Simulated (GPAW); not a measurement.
# A GW chain in GPAW: TiS2 (2H monolayer), part 2 of 2

Wanted: ground state, empty states, screening and self-energy for TiS2 (2H monolayer).

GPAW 26.7.0; LDA and many-body steps on it, plane waves. Known limits of the many-body steps: not at the basis limit.

So far. Step 4 (Bands along the symmetry lines): The gap is 0.613 eV, −0.004 eV from the run before at this level. Step 5 (Empty states on the mesh, 9×9×1 mesh, 224 bands): On this mesh the gap is 0.623 eV.

### Step 6. Screening and self-energy, 9×9×1 mesh, 99 bands, screening to 48 eV

Now the one-shot GW correction: screening in the RPA, then the self-energy of the levels asked for.

This step: G0W0 on LDA, plane waves, PAW.

The input, run.py:

```python
import json
import numpy as np
from gpaw.mpi import world
from gpaw.response.g0w0 import G0W0

gw = G0W0('full.gpw',
    filename='gw',
    kpts=[0, 2, 9],
    bands=(10, 14),
    ecut=48,
    nbands=99,
    truncation='2D',
    integrate_gamma='sphere',
    q0_correction=True,
    frequencies={'type': 'nonlinear', 'domega0': 0.15, 'omega2': 15.0},
    eta=0.1,
    nblocksmax=True)
gw.calculate()
res = {mode: {k: v for k, v in r.items() if k != 'sigma_eskwn'}
       for mode, r in gw.all_results.items()}

if world.rank == 0:
    with open('result.json', 'w') as f:
        json.dump(res, f, default=lambda x: x.tolist())
```

The run is started by

```sh
$ mpirun -n 4 gpaw python run.py
```

Numbers of over 12 decimals in the logs are rounded to 6 here.

Log:

```text
Using integrator: PointIntegrator
NonLinearFrequencyDescriptor(from 0.000 to 99.497 eV, 178 points)
Nonperiodic BCs:  [False False  True]
Using integrator: PointIntegrator
NonLinearFrequencyDescriptor(from 0.000 to 99.497 eV, 178 points)
Nonperiodic BCs:  [False False  True]
Applying analytical 2D correction to W:
    Evaluating Gamma point contribution to W on a 19x19x1 grid
  ___  _ _ _
 |   || | | |
 | | || | | |
 |__ ||_____|
 |___|

BZ k-points: Symmetries present (total): 12

  [... matrices ...]
81 k-points: 9 x 9 x 1 Monkhorst-Pack grid
12 k-points in the irreducible part of the Brillouin zone
       k-points in crystal coordinates                weights
   0:     0.00000000    0.00000000    0.00000000          1/81
   1:     0.11111111    0.00000000    0.00000000          6/81
   2:     0.22222222   -0.11111111    0.00000000          6/81
   3:     0.22222222    0.00000000    0.00000000          6/81
   4:     0.33333333   -0.11111111    0.00000000         12/81
   5:     0.33333333    0.00000000    0.00000000          6/81
   6:     0.33333333    0.33333333    0.00000000          2/81
   7:     0.44444444   -0.22222222    0.00000000          6/81
   8:     0.44444444   -0.11111111    0.00000000         12/81
   9:     0.44444444    0.00000000    0.00000000          6/81
          ...
  11:     0.44444444    0.44444444    0.00000000          6/81

Distributing spins, k-points and bands (1 x 3 x 4) over 1 process
Number of blocks: 4

Quasi particle states:
k-points (IBZ indices): [0, 2, 9]
Band range: (10, 14)
  [... matrices ...]
Computational parameters:
Plane wave cut-off: 48 eV
Number of bands: 99
Coulomb cutoff: 2D
Broadening: 0.1 eV

fxc modes: GW
Kernel: RPA
Using full-frequency real axis integration
Summing all q:

Calculating screened Coulomb potential
2D Coulomb truncation
NonLinearFrequencyDescriptor(from 0.000 to 99.497 eV, 178 points)
Removing empty qpoint cache files...

Calculating chi0 body with:
    Ground state adapter containing:
    Number of spins: 1
    Number of kpoints: 81
    Number of irreducible kpoints: 12
    Number of completely occupied states: 12
    Number of partially occupied states: 12
    Occupied states memory: 3.375 M / cpu

    Linear response parametrization:
    q_c: [0.0, 0.0, 0.0]
    Number of frequency points: 178
    Planewave cutoff: 48.0
    Number of bands: 99
    Number of planewaves: 95
    Broadening (eta): 0.1
    comm.size: 4
    kncomm.size: 1
    blockcomm.size: 4

    Memory estimate of potentially large arrays:
        chi0_wGG: 6.128120 M / cpu
Integrating chi0 body.

Symmetries of q_c:
    Direct symmetries (Uq -> q): 12
    Indirect symmetries (TUq -> q): 12
In total 24 allowed symmetries.

  [... matrices ...]
12 groups of equivalent kpoints. 85.185185% reduction.

Integral kind: spectral function
Integrating chi0 head and wings.

Symmetries of q_c:
    Direct symmetries (Uq -> q): 12
    Indirect symmetries (TUq -> q): 12
In total 24 allowed symmetries.

  [... matrices ...]
12 groups of equivalent kpoints. 85.185185% reduction.

Integral kind: spectral function wings

Calculating chi0 body with:
    Ground state adapter containing:
    Number of spins: 1
    Number of kpoints: 81
    Number of irreducible kpoints: 12
    Number of completely occupied states: 12
    Number of partially occupied states: 12
    Occupied states memory: 3.375 M / cpu

[... the further q-points ...]

Results:
f:      Occupation numbers
eps:     KS-eigenvalues [eV]
vxc:     KS vxc [eV]
exx:     Exact exchange [eV]
sigma:   Self-energies [eV]
dsigma:  Self-energy derivatives
Z:       Renormalization factors
qp:      QP-energies [eV]

k-point 0 (0): (0.000, 0.000, 0.000)                GW
band       f     eps     vxc     exx   sigma  dsigma       Z      qp
                                                                   GW
  10   1.000  -1.954 -18.494 -19.460   1.637  -0.468   0.681  -1.497
  11   1.000  -1.954 -18.494 -19.460   1.637  -0.468   0.681  -1.497
  12   0.000  -0.127 -18.904 -11.259  -5.202  -0.560   0.641   1.439
  13   0.000   1.660 -19.691 -13.889  -3.541  -0.515   0.660   3.153

k-point 1 (2): (0.222, -0.111, 0.000)                GW
band       f     eps     vxc     exx   sigma  dsigma       Z      qp
                                                                   GW
  10   1.000  -2.775 -17.298 -18.513   1.664  -0.495   0.669  -2.475
  11   1.000  -1.827 -15.610 -17.827   2.128  -0.453   0.688  -1.888
  12   0.000  -0.552 -19.087 -11.870  -4.779  -0.586   0.631   0.985
  13   0.000   1.306 -19.348 -12.130  -4.857  -0.494   0.669   2.887

k-point 2 (9): (0.444, 0.000, 0.000)                GW
band       f     eps     vxc     exx   sigma  dsigma       Z      qp
                                                                   GW
  10   1.000  -2.268 -16.237 -18.579   2.393  -0.513   0.661  -2.234
  11   1.000  -2.204 -16.434 -18.193   1.877  -0.455   0.687  -2.123
  12   0.000  -1.203 -16.910 -11.086  -3.838  -0.474   0.678   0.144
  13   0.000   1.040 -22.424 -13.713  -5.773  -0.475   0.678   3.031
```

Run time: 81 s. Hardware: 4 MPI ranks of Arm Neoverse V1, shared host; peak memory 1.7 GiB; 5.4 min of CPU time.

This step gave:

```yaml
g0w0_gap_on_the_points_computed: 1.641 eV
least_direct_g0w0_gap_on_the_computed_points: 2.267 eV
z_at_the_valence_top: 0.6811
z_at_the_conduction_bottom: 0.6784
starting_gap_on_the_mesh: 0.6232 eV
k_of_the_valence_top: 0, 0, 0
k_of_the_conduction_bottom: 0.4444, 0, 0
```

The gap on the mesh goes from 0.62 eV to 1.64 eV, a correction of +1.02 eV.

Limits: finite bands, cutoff and mesh. v1 is the top filled band, c1 the lowest empty one. The levels before and after the correction (eV, zero at the valence-band top of each column):

|  | conduction bottom | valence top |
| --- | --- | --- |
| Kohn-Sham | 0.62 | 0.00 |
| G0W0 | 1.64 | 0.00 |

|  | level | energy (eV) |
| --- | --- | --- |
| Kohn-Sham | Γ v2-v1 | -0.128 |
| Kohn-Sham | Γ c1 | 1.700 |
| Kohn-Sham | Γ c2 | 3.487 |
| Kohn-Sham | (0.444 0 0) v2 | -0.441 |
| Kohn-Sham | (0.444 0 0) v1 | -0.377 |
| Kohn-Sham | (0.444 0 0) c1 | 0.623 |
| Kohn-Sham | (0.444 0 0) c2 | 2.867 |
| G0W0 | Γ v2-v1 | 0.000 |
| G0W0 | Γ c1 | 2.936 |
| G0W0 | Γ c2 | 4.650 |
| G0W0 | (0.444 0 0) v2 | -0.736 |
| G0W0 | (0.444 0 0) v1 | -0.625 |
| G0W0 | (0.444 0 0) c1 | 1.641 |
| G0W0 | (0.444 0 0) c2 | 4.529 |

### Step 7. Where the time went

Times are wall times on 4 MPI ranks of Arm Neoverse V1, shared host, good to a factor of about two.

| step | time | share | memory (GiB) |
| --- | --- | --- | --- |
| relaxation | 48 s | 23 % | 0.89 |
| ground state | 7.4 s | 3 % | 0.68 |
| bands along the symmetry lines | 7.5 s | 4 % | 0.74 |
| empty states on the mesh | 69 s | 32 % | 3.3 |
| screening and self-energy | 81 s | 38 % | 1.7 |

### Step 8. Summary of results

| Item | Value |
| --- | --- |
| LDA gap | 0.61 eV, indirect |
| G0W0 gap on the mesh | 1.64 eV |
| GW settings | 9×9×1 mesh, 99 bands, screening to 48 eV, full frequency, Hilbert transform |
| known limits | not at the basis limit |

G0W0 moves the gap on the mesh from 0.62 eV to 1.64 eV (+1.02 eV), with Z of 0.68 and 0.68 at the edges. Only 3 of the mesh's irreducible points were corrected, so a valley elsewhere could overtake. Bands and cutoff are finite, so the gap is not at the basis limit. The miss can reach some tenths of an eV and take either sign; the mesh is an error of its own. These stock PAW sets were not made for GW. In the G0W0 run levels were corrected at 3 k points alone, so a gap called «on the mesh» is the least over those, and an edge elsewhere would be missed.

[Paths, hosts, dates, memory and timing lines, banners, echoed tables and standing remarks are left out of the program output.]

[Logs are printed without paths, hosts, clocks, repeated set-up lines and the standing remarks that a program may print on its own settings, such as how far it seeks lower states.]

[Runs of the session that timed out or met a known fault of the program may be left out.]

[Hosts, paths, dates, database ids (printed as entryN), source tags and the programs' standing remarks are cut or masked in the printed files.]
